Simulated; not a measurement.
## GaN/AlN: band offsets and transmission through a thin layer

Wanted: offsets, T(E) and decay with thickness for GaN/AlN. The lead is GaN zinc blende(111) and the layer set into it AlN zinc blende(111), on a common net of side 3.217 Å (+0.0 % and +3.4 % against typed lattice constants near PBE's). Layer spacings come from each crystal relaxed along the normal on that net, and the joins take bond lengths estimated from both crystals. The first steps treat the bulk crystals alone. PBEsol has lattice constants of its own, so the true strain differs. A measured valence offset exists (0.60 eV, GaN higher) and is compared at the end.

Program: an electronic-structure code. Level of theory: PBEsol DFT, plane waves, PAW files, in the first sound run; inputs show where later runs differ. Results are calculated unless marked as measured.

### 1. The starting structure

The structure is cubic, space group F-43m (No. 216). The conventional cell has a = 4.550 Å, b = 4.550 Å, c = 4.550 Å, α = 90.00°, β = 90.00°, γ = 90.00°. Nearest to Ga lie 4 N at 1.97 Å. Nearest to N lie 4 Ga at 1.97 Å. Farther neighbours and most contacts between anions are not listed.

### 2. Relaxing along the normal, strain -0.0001, crystal GaN zinc blende(111)

The crystal is held to the common net and relaxed along the normal.

File input.yaml:

```yaml
crystal:
  lattice:
    - [3.217, 0.0, 0.0]
    - [-1.6085, 2.786003724, 0.0]
    - [0.0, 0.0, 7.8814070448]
  atoms:
    - { symbol: Ga, position: [0.0, 0.0, 0.0] }
    - { symbol: "N", position: [0.0, 0.0, 0.25] }
    - { symbol: Ga, position: [0.3333333333, 0.6666666667, 0.3333333333] }
    - { symbol: "N", position: [0.3333333333, 0.6666666667, 0.5833333333] }
    - { symbol: Ga, position: [0.6666666667, 0.3333333333, 0.6666666667] }
    - { symbol: "N", position: [0.6666666667, 0.3333333333, 0.9166666667] }
kpoints:
  mp_grid: { grid: [8, 8, 4] }
scf:
  occupations: { method: fixed }
  max_iter: 120
hamiltonian:
  xc: pbesol
output: {}
relax:
  f_tol: 0.01
  max_steps: 40
  cell: { fix: [a, b, angles] }
```

Command:

```console
> dft run input.yaml --threads 4 --pin off --max-ram 16384MiB --backend cpu --events-out ev --progress --plain --runs-dir out
```

Numbers of over 12 decimals in the logs are rounded to 6 here.

Log:

```text
Engine: dft, aarch64-unknown-linux-gnu
Pseudopotentials: kind: paw
Pseudopotential: Ga, paw, valence charge 13, recommended cutoff 420 eV (normal), Ga.paw
Pseudopotential: N, paw, valence charge 5, recommended cutoff 420 eV (normal), N.paw
Functional definition: PBEsol
  exchange = pbesol_x
  correlation = pbesol_c
Crystal: 6 atoms, lattice volume = 70.638 Å³
Basis set: ecut = 420 eV, 1395 PW (Γ), exchange–correlation on 48×48×108 points (8 copies of the dense FFT grid, shifted against one another)
Bands: 33, of which v1, the nominal top of the filled ones, is band 27 counted from 1 (26 counted from 0)
Symmetry: 18 space group operations
Space group: R3m (ITA 160), of the structure as read, at distance tolerance 4.1e-5 Å
k-points: 35 of 256 (time reversal used)
Non-local potential: Ga, projectors of the file, l = 0: 2, l = 1: 2, l = 2: 3, l = 3: 1
Non-local potential: N, projectors of the file, l = 0: 2, l = 1: 2, l = 2: 1
PAW form: soft (Blöchl's): semilocal exchange-correlation on the pseudo side does not see the compensation charge
PAW frozen core: Ga, regenerated for the run's functional, and the local potential with it (the file was generated under x = pbe(κ = 0.804, μ = 0.219515), c = pbe(β = 0.066725))
PAW frozen core: N, regenerated for the run's functional, and the local potential with it (the file was generated under x = pbe(κ = 0.804, μ = 0.219515), c = pbe(β = 0.066725))
PAW one-centre angular grid: Ga, 590 points (default); XC on 64 Gauss nodes
PAW one-centre angular grid: N, 110 points (default); XC on 64 Gauss nodes
Initial density: superposition of atomic densities (neutral atoms: chi_scale 0, normalization atom), corrected by the library's trained network
Initial wavefunctions: pseudopotential atomic-orbital guess
Functional: x = pbesol(κ = 0.804, μ = 0.123457), c = pbesol(β = 0.046)
SCF iter   1: F=—  HF=-12368.488781 eV  |F-HF|=—  |Δ(HF+E_count)|=         —  Δρ=1.24e-2  dr2=1.08e-1  ethr=1.77e-3  ⟨swp⟩=4.9  Hψ=3732  notcnv=0  defer=117
preconditioner: auto → Resta (q_TF=auto, 2.609 Å⁻¹)  ε∞=5.0  [insulator: Δε(μ)=1.388 eV  Ē_g=16.215 eV  n_scr=24 (ndim 8)  ℏωp=32.5 eV  f_vac=0.001  ε∞_Penn≈5.0]
SCF iter   2: F=—  HF=-12368.458731 eV  |F-HF|=—  |Δ(HF+E_count)|=   3.00e-2  Δρ=1.81e-3  dr2=2.29e-3  ethr=2.00e-4  ⟨swp⟩=2.0  Hψ=1682  notcnv=0  defer=133
SCF iter   3: F=—  HF=-12368.458474 eV  |F-HF|=—  |Δ(HF+E_count)|=   2.58e-4  Δρ=9.03e-4  dr2=4.77e-4  ethr=4.24e-6  ⟨swp⟩=2.1  Hψ=1562  notcnv=0  defer=100
automatic band count: iteration 3 solves 32 bands in place of 33: the levels show a gap, and the empty bands left out lie too high to hold charge; the band table lists the bands solved (type scf.n_extra_bands for more)
SCF iter   4: F=—  HF=-12368.458508 eV  |F-HF|=—  |Δ(HF+E_count)|=   3.40e-5  Δρ=2.03e-4  dr2=3.15e-5  ethr=8.83e-7  ⟨swp⟩=2.7  Hψ=2222  notcnv=0  defer=31
SCF iter   5: F=—  HF=-12368.458469 eV  |F-HF|=—  |Δ(HF+E_count)|=   3.88e-5  Δρ=1.25e-4  dr2=6.24e-6  ethr=5.83e-8  ⟨swp⟩=2.0  Hψ=2044  notcnv=0  defer=14
SCF iter   6: F=-12368.458473 eV  HF=-12368.458473 eV  |F-HF|=5.37e-8  |Δ(HF+E_count)|=   4.08e-6  Δρ=1.27e-5  dr2=7.62e-8  ethr=1.85e-10  ⟨swp⟩=3.4  Hψ=5122  notcnv=0
SCF 1 converged in 6 iterations: F = -12368.458473 eV  dr2 = 7.62e-8
  greatest PAW one-centre occupation: 0.995 electrons in one spin orbital (limit 2), on the Ga atom at site 4 (counted from 0), in its partial waves of l = 2
relax step   1: F+E_penalty+E_count = -12368.45847293 eV  Δ(F+E_penalty+E_count) = +0.000e0 eV  max|allowed force component| = 1.102e-3 eV/Å  Δτ_max = 0.0000 Å  P = -5.993 GPa  Ω = 70.638 Å³  fix = [a, b, alpha, beta, gamma]  reactions: a -5.970, b -5.970 GPa  (6 SCF iters, dr2 threshold 1.00e-7 eV, accepted)
Crystal: 6 atoms, lattice volume = 69.699 Å³
Basis set: ecut = 420 eV, 1381 PW (Γ), exchange–correlation on 48×48×108 points (8 copies of the dense FFT grid, shifted against one another)
Initial density: handed on by an earlier stage of this run
Initial wavefunctions: those handed on with the density
iter 1 solved again at ethr=9.70e-6 eV; its pass at ethr=3.10e-3 eV (dr2=5.24e-3 eV) is discarded
SCF iter   1: F=—  HF=-12368.483876 eV  |F-HF|=—  |Δ(HF+E_count)|=         —  Δρ=3.12e-3  dr2=5.58e-3  ethr=9.70e-6  ⟨swp⟩=2.0  Hψ=5489  notcnv=0  defer=64
automatic band count: iteration 1 solves 31 bands in place of 33: the levels show a gap, and the empty bands left out lie too high to hold charge; the band table lists the bands solved (type scf.n_extra_bands for more)
preconditioner: auto → Resta (q_TF=auto, 2.615 Å⁻¹)  ε∞=5.4  [insulator: Δε(μ)=1.532 eV  Ē_g=15.594 eV  n_scr=24 (ndim 8)  ℏωp=32.7 eV  f_vac=0.000  ε∞_Penn≈5.4]
SCF iter   2: F=—  HF=-12368.482419 eV  |F-HF|=—  |Δ(HF+E_count)|=   1.46e-3  Δρ=1.16e-3  dr2=5.02e-4  ethr=9.70e-6  ⟨swp⟩=2.0  Hψ=1471  notcnv=0  defer=66
SCF iter   3: F=—  HF=-12368.482322 eV  |F-HF|=—  |Δ(HF+E_count)|=   9.69e-5  Δρ=4.96e-4  dr2=1.17e-4  ethr=9.30e-7  ⟨swp⟩=1.6  Hψ=1620  notcnv=0  defer=20
SCF iter   4: F=—  HF=-12368.482317 eV  |F-HF|=—  |Δ(HF+E_count)|=   5.41e-6  Δρ=9.92e-5  dr2=6.15e-6  ethr=2.17e-7  ⟨swp⟩=2.6  Hψ=2057  notcnv=0  defer=68
SCF iter   5: F=—  HF=-12368.482314 eV  |F-HF|=—  |Δ(HF+E_count)|=   2.57e-6  Δρ=5.56e-5  dr2=1.30e-6  ethr=1.14e-8  ⟨swp⟩=2.0  Hψ=2023  notcnv=0  defer=67
SCF iter   6: F=-12368.482314 eV  HF=-12368.482314 eV  |F-HF|=3.78e-8  |Δ(HF+E_count)|=   4.26e-8  Δρ=1.61e-5  dr2=1.19e-7  ethr=1.11e-9  ⟨swp⟩=4.0  Hψ=4054  notcnv=0
SCF 2 converged in 6 iterations: F = -12368.482314 eV  dr2 = 1.19e-7
relax step   2: F+E_penalty+E_count = -12368.48231446 eV  Δ(F+E_penalty+E_count) = -2.384e-2 eV  max|allowed force component| = 3.523e-2 eV/Å  Δτ_max = 0.0065 Å  P = -3.715 GPa  Ω = 69.699 Å³  energy of the carried Pulay correction = +3.021e-3 eV  fix = [a, b, alpha, beta, gamma]  reactions: a -4.931, b -4.931 GPa  (6 SCF iters, dr2 threshold 6.00e-7 eV, accepted)
Crystal: 6 atoms, lattice volume = 69.495 Å³
iter 1 solved again at ethr=4.51e-7 eV; its pass at ethr=3.10e-3 eV (dr2=2.43e-4 eV) is discarded
SCF iter   1: F=—  HF=-12368.483848 eV  |F-HF|=—  |Δ(HF+E_count)|=         —  Δρ=6.24e-4  dr2=2.58e-4  ethr=4.51e-7  ⟨swp⟩=2.0  Hψ=4574  notcnv=0  defer=64
automatic band count: iteration 1 solves 31 bands in place of 33: the levels show a gap, and the empty bands left out lie too high to hold charge; the band table lists the bands solved (type scf.n_extra_bands for more)
preconditioner: auto → Resta (q_TF=auto, 2.616 Å⁻¹)  ε∞=5.4  [insulator: Δε(μ)=1.517 eV  Ē_g=15.608 eV  n_scr=24 (ndim 8)  ℏωp=32.7 eV  f_vac=0.001  ε∞_Penn≈5.4]
SCF iter   2: F=—  HF=-12368.483757 eV  |F-HF|=—  |Δ(HF+E_count)|=   9.14e-5  Δρ=2.11e-4  dr2=2.07e-5  ethr=4.51e-7  ⟨swp⟩=2.0  Hψ=1401  notcnv=0  defer=65
SCF iter   3: F=—  HF=-12368.483754 eV  |F-HF|=—  |Δ(HF+E_count)|=   3.02e-6  Δρ=1.01e-4  dr2=5.47e-6  ethr=3.84e-8  ⟨swp⟩=1.0  Hψ=1085  notcnv=0  defer=65
SCF iter   4: F=-12368.483753 eV  HF=-12368.483753 eV  |F-HF|=5.10e-7  |Δ(HF+E_count)|=   2.07e-7  Δρ=2.21e-5  dr2=2.86e-7  ethr=1.11e-9  ⟨swp⟩=3.0  Hψ=4764  notcnv=0
SCF 3 converged in 4 iterations: F = -12368.483753 eV  dr2 = 2.86e-7
relax step   3: F+E_penalty+E_count = -12368.48375293 eV  Δ(F+E_penalty+E_count) = -1.438e-3 eV  max|allowed force component| = 2.274e-2 eV/Å  Δτ_max = 0.0007 Å  P = -3.196 GPa  Ω = 69.495 Å³  energy of the carried Pulay correction = +3.681e-3 eV  fix = [a, b, alpha, beta, gamma]  reactions: a -4.735, b -4.735 GPa  (4 SCF iters, dr2 threshold 6.00e-7 eV, accepted)
[...]
relax step   4: F+E_penalty+E_count = -12368.48381153 eV  Δ(F+E_penalty+E_count) = -5.861e-5 eV  max|allowed force component| = 6.050e-4 eV/Å  Δτ_max = 0.0010 Å  P = -3.194 GPa  Ω = 69.497 Å³  energy of the carried Pulay correction = +3.675e-3 eV  fix = [a, b, alpha, beta, gamma]  reactions: a -4.792, b -4.792 GPa  (5 SCF iters, dr2 threshold 3.55e-8 eV, accepted)
[...]
relax step   5: F+E_penalty+E_count = -12368.48086563 eV  Δ(F+E_penalty+E_count) = +2.946e-3 eV  max|allowed force component| = 6.894e-5 eV/Å  Δτ_max = 0.0000 Å  P = -3.260 GPa  Ω = 69.497 Å³  fix = [a, b, alpha, beta, gamma]  reactions: a -4.831, b -4.831 GPa  stress off target by 1.18e-1 GPa on what of the cell is left free  SCF on the basis re-selected at this cell (its energy is not comparable with the rows above)  (6 SCF iters)
[...]
relax step   6: F+E_penalty+E_count = -12368.48094216 eV  Δ(F+E_penalty+E_count) = -7.653e-5 eV  max|allowed force component| = 5.781e-5 eV/Å  Δτ_max = 0.0001 Å  P = -3.206 GPa  Ω = 69.476 Å³  energy of the carried Pulay correction = +6.851e-5 eV  fix = [a, b, alpha, beta, gamma]  reactions: a -4.808, b -4.808 GPa  (4 SCF iters, dr2 threshold 3.47e-8 eV, accepted)
iter 1 solved again at ethr=1.55e-8 eV; its pass at ethr=3.10e-3 eV (dr2=8.38e-6 eV) is discarded
SCF iter   1: F=—  HF=-12368.480919 eV  |F-HF|=—  |Δ(HF+E_count)|=         —  Δρ=3.24e-6  dr2=3.67e-9  ethr=1.55e-8  ⟨swp⟩=3.2  Hψ=6991  notcnv=0  defer=137
preconditioner: auto → Resta (q_TF=auto, 2.616 Å⁻¹)  ε∞=5.0  [insulator: Δε(μ)=1.516 eV  Ē_g=16.350 eV  n_scr=24 (ndim 8)  ℏωp=32.7 eV  f_vac=0.000  ε∞_Penn≈5.0]
SCF iter   2: F=—  HF=-12368.480892 eV  |F-HF|=—  |Δ(HF+E_count)|=   2.72e-5  Δρ=1.65e-6  dr2=1.12e-9  ethr=6.79e-12  ⟨swp⟩=2.9  Hψ=2167  notcnv=0  defer=56
SCF iter   3: F=—  HF=-12368.480892 eV  |F-HF|=—  |Δ(HF+E_count)|=  3.49e-10  Δρ=9.50e-7  dr2=4.15e-10  ethr=2.08e-12  ⟨swp⟩=2.9  Hψ=2177  notcnv=0  defer=56
SCF iter   4: F=—  HF=-12368.480892 eV  |F-HF|=—  |Δ(HF+E_count)|=  2.51e-10  Δρ=4.78e-7  dr2=9.29e-11  ethr=1.00e-12  ⟨swp⟩=1.0  Hψ=1103  notcnv=0  defer=56
SCF iter   5: F=-12368.480892 eV  HF=-12368.480892 eV  |F-HF|=1.82e-12  |Δ(HF+E_count)|=  5.64e-11  Δρ=1.28e-7  dr2=6.99e-12  ethr=1.00e-12  ⟨swp⟩=4.0  Hψ=3880  notcnv=0
SCF 7 converged in 5 iterations: F = -12368.480892 eV  dr2 = 6.99e-12
relax step   7: F+E_penalty+E_count = -12368.48089168 eV  Δ(F+E_penalty+E_count) = +5.048e-5 eV  max|allowed force component| = 3.135e-5 eV/Å  Δτ_max = 0.0000 Å  P = -3.207 GPa  Ω = 69.476 Å³  fix = [a, b, alpha, beta, gamma]  reactions: a -4.808, b -4.808 GPa  stress off target by 4.40e-3 GPa on what of the cell is left free  SCF on the basis re-selected at this cell (its energy is not comparable with the rows above)  (5 SCF iters)
basis re-selected at this cell: Δ(F+E_penalty+E_count) = +5.048e-5 eV, ΔP = -0.001 GPa vs the last step (what re-selecting the basis moved, of the pressure what is left beyond the Pulay correction that the steps carried, after the strain that the cell walked since its last selection, with what the two solves' SCF thresholds leave and, on support functions, any second-order correction that the steps lacked; it is no m [...]
SCF converged after 5 iterations
Free energy (F): -12368.480892 eV
Harris-Foulkes:  -12368.480892 eV  (|F-HF|=1.82e-12)
Internal energy: -12368.480892 eV  (E = F + TS)
E sigma→0 (E₀):  -12368.480892 eV
Fermi energy:    9.399511 eV
--- Per-component energies (eV) ---
  E_band       = -33.162210
  E_kinetic    = 737.800409
  E_local      = -5877.467696  (includes V_loc(G=0)·N_el)
  E_nonlocal   = 1426.129923
  E_hartree    = 2696.086324
  E_xc         = -382.267559
  E_vxc        = -400.532847  (∫ρ·V_xc dr)
  E_paw        = -6227.770362  (= ΣΔE_a)
  E_vpaw       = -1311.264669  (= ΣTr[D̂ρ^β])
  E_aug_tail   = 0.000110  (compensation charges beyond the density's cutoff)
  E_ewald      = -4743.665270
  E_core_change = 2.673230  (= ΣΔE_core)
  E_smearing   = -0.000000  (= −TS)
  E_closure    = 0.000000  (closes the sum)
  Σ components = -12368.480892   (vs F -12368.480892, Δ=0.00e0)
--- Forces (eV/Å), atoms counted from 1 ---
  atom   1  Ga    -0.00000000     0.00000000    -0.00003089
  atom   2  N     -0.00000000    -0.00000000     0.00003181
  atom   3  Ga    -0.00000000     0.00000000    -0.00003089
  atom   4  N     -0.00000000    -0.00000000     0.00003181
  atom   5  Ga     0.00000000     0.00000000    -0.00003089
  atom   6  N      0.00000000    -0.00000000     0.00003181
  max |Σ_I F_I| component: 2.78e-6 eV/Å
--- Stress (GPa, compression-positive) ---
       -4.808107       0.000000      -0.000000
        0.000000      -4.808107      -0.000000
       -0.000000      -0.000000      -0.004398
  P = ⅓ Tr σ = -3.2069 GPa (-32.069 kbar)
--- Relaxed structure (5 steps of the walk, 5 accepted, 2 SCFs on fresh bases) ---
  F+E_penalty+E_count = -12368.48089168 eV   max|allowed force component| = 3.135e-5 eV/Å   (the final SCF, on the basis selected at the relaxed cell)
  cell:  # Å, volume = 69.4762 Å³
    - [3.217000, 0, 0]
    - [-1.608500, 2.786004, 0]
    - [0, 0, 7.751810]
  atoms:
    - { symbol: Ga, position: [-2.498618672645171e-19, 0, -0.00079555] }
    - { symbol: N, position: [2.4986186726451715e-19, 0, 0.250796] }
    - { symbol: Ga, position: [0.333333, 0.666667, 0.332538] }
    - { symbol: N, position: [0.333333, 0.666667, 0.584129] }
    - { symbol: Ga, position: [0.666667, 0.333333, 0.665871] }
    - { symbol: N, position: [0.666667, 0.333333, 0.917462] }
```

It took 9.4 s on 4 threads of Arm Neoverse V2, shared host; peak memory 0.37 GiB; 33 s of CPU time.

Step by step:

| step | energy less that of the first step (eV) | largest force component (eV/Å) | pressure (GPa) | volume (Å³) |
| --- | --- | --- | --- | --- |
| 1 | 0.0000 | 0.0011 | -5.99 | 70.64 |
| 2 | -0.0238 | 0.0352 | -3.72 | 69.70 |
| 3 | -0.0253 | 0.0227 | -3.20 | 69.50 |
| 4 | -0.0253 | 0.0006 | -3.19 | 69.50 |
| 5* | -0.0224 | 0.0001 | -3.26 | 69.50 |
| 6 | -0.0225 | 0.0001 | -3.21 | 69.48 |
| 7* | -0.0224 | 0.0000 | -3.21 | 69.48 |

Relaxation steps marked * repeat the geometry before them on a plane-wave basis chosen anew for their cell, so energy and pressure can jump there.

The run keeps the 18 symmetry operations that it works with, so distortions that break them were not tested.

| cell as run | before | after | change |
| --- | --- | --- | --- |
| a (Å) | 3.217 | 3.217 | +0.0 % |
| b (Å) | 3.217 | 3.217 | +0.0 % |
| c (Å) | 7.881 | 7.752 | -1.6 % |
| volume (Å³/atom) | 11.77 | 11.58 | -1.6 % |

Final coordinates:

```xyz
6
Lattice="3.2170 0.0000 0.0000 -1.6085 2.7860 0.0000 0.0000 0.0000 7.7518" Properties=species:S:1:pos:R:3 pbc="T T T"
Ga    0.0000    0.0000   -0.0062
N     0.0000    0.0000    1.9441
Ga    0.0000    1.8573    2.5778
N     0.0000    1.8573    4.5281
Ga    1.6085    0.9287    5.1617
N     1.6085    0.9287    7.1120
```

This step gave:

| Item | Value |
| --- | --- |
| free energy | -12368.4809 eV |
| Fermi energy | 9.400 eV |
| pressure | -3.207 GPa |

The relaxation ends with a largest force component of 3.1e-5 eV/Å.

### 3. The bulk crystal and its band edges, strain -0.0001, crystal GaN zinc blende(111)

The band edges of this cell are searched, off the mesh as well.

File input.yaml:

```yaml
crystal:
  lattice:
    - [3.217, 0.0, 0.0]
    - [-1.6085, 2.786003724, 0.0]
    - [0.0, 0.0, 7.7518099976]
  atoms:
    - { symbol: Ga, position: [0.0, 0.0, -0.0007955504] }
    - { symbol: "N", position: [0.0, 0.0, 0.2507955504] }
    - { symbol: Ga, position: [0.3333333333, 0.6666666667, 0.332537783] }
    - { symbol: "N", position: [0.3333333333, 0.6666666667, 0.5841288837] }
    - { symbol: Ga, position: [0.6666666667, 0.3333333333, 0.6658711163] }
    - { symbol: "N", position: [0.6666666667, 0.3333333333, 0.917462217] }
kpoints:
  mp_grid: { grid: [12, 12, 4] }
  band_path: { path: [VBM, CBM], npoints: 24 }
scf:
  occupations: { method: fixed }
  max_iter: 120
hamiltonian:
  xc: pbesol
output:
  eigenvalues: true
checkpoint:
  write: GaN.run
  compress: false
  write_wavefunctions: false
```

Log:

```text
[...]
Crystal: 6 atoms, lattice volume = 69.476 Å³
Basis set: ecut = 420 eV, 1381 PW (Γ)
Bands: 33, of which v1, the nominal top of the filled ones, is band 27 counted from 1 (26 counted from 0)
Symmetry: 18 space group operations
[...]
k-points: 69 of 576 (time reversal used)
[...]
SCF iter   1: F=—  HF=-12368.511235 eV  |F-HF|=—  |Δ(HF+E_count)|=         —  Δρ=1.24e-2  dr2=1.04e-1  ethr=1.77e-3  ⟨swp⟩=4.9  Hψ=7367  notcnv=0  defer=241
[...]
SCF iter   6: F=-12368.481639 eV  HF=-12368.481639 eV  |F-HF|=3.37e-8  |Δ(HF+E_count)|=   4.11e-6  Δρ=1.39e-5  dr2=7.98e-8  ethr=1.85e-10  ⟨swp⟩=6.6  Hψ=8928  notcnv=0
SCF 1 converged in 6 iterations: F = -12368.481639 eV  dr2 = 7.98e-8
[...]
NSCF: frozen V_eff on 34 k-points
[...]
SCF converged after 6 iterations
Free energy (F): -12368.481639 eV
[...]
Internal energy: -12368.481639 eV  (E = F + TS)
E sigma→0 (E₀):  -12368.481639 eV
Fermi energy:    9.399155 eV
[...]
--- Band table (eV; the first three rows and the last of 69) ---
  k-point 0: bands = [... 23 lower, 8.5175, 9.2980, 9.2980, 9.3992, 10.9149, 13.5332, 13.5332, 17.8792, ... 2 higher]
  k-point 1: bands = [... 23 lower, 8.7559, 8.7559, 9.2196, 9.2196, 11.5866, 13.1842, 13.6419, 17.9203, ... 2 higher]
  k-point 2: bands = [... 23 lower, 9.0144, 9.0144, 9.0144, 9.0144, 12.5041, 12.5041, 13.6582, 17.9546, ... 2 higher]
  k-point 68: bands = [... 23 lower, 5.6336, 6.9971, 6.9971, 6.9971, 15.7593, 15.7593, 15.7593, 16.7568, ... 2 higher]
```

It took 7.7 s on 4 threads; peak memory 0.39 GiB; 27 s of CPU time.

This step gave:

- free energy: -12368.4816 eV
- Fermi energy: 9.399 eV
- gap on the k-mesh: 1.516 eV
- gap on path: 1.516 eV, by band count; negative where bands overlap
- edge places on path: 0, 0 1/A along the path

Levels at VBM (eV): -5.34, -5.34, -0.88, -0.88, -0.88, -0.88, -0.10, -0.10, 0.00, 1.52, 4.13, 4.13.

The searched edges give 1.52 eV, as on the mesh.

(Part 1 of 5 ends here.)

[Logs are printed without paths, hosts, clocks, repeated set-up lines and the standing remarks that a program may print on its own settings, such as how far it seeks lower states.]

[Hosts, paths, dates, database ids (printed as entryN), source tags and the programs' standing remarks are cut or masked in the printed files.]
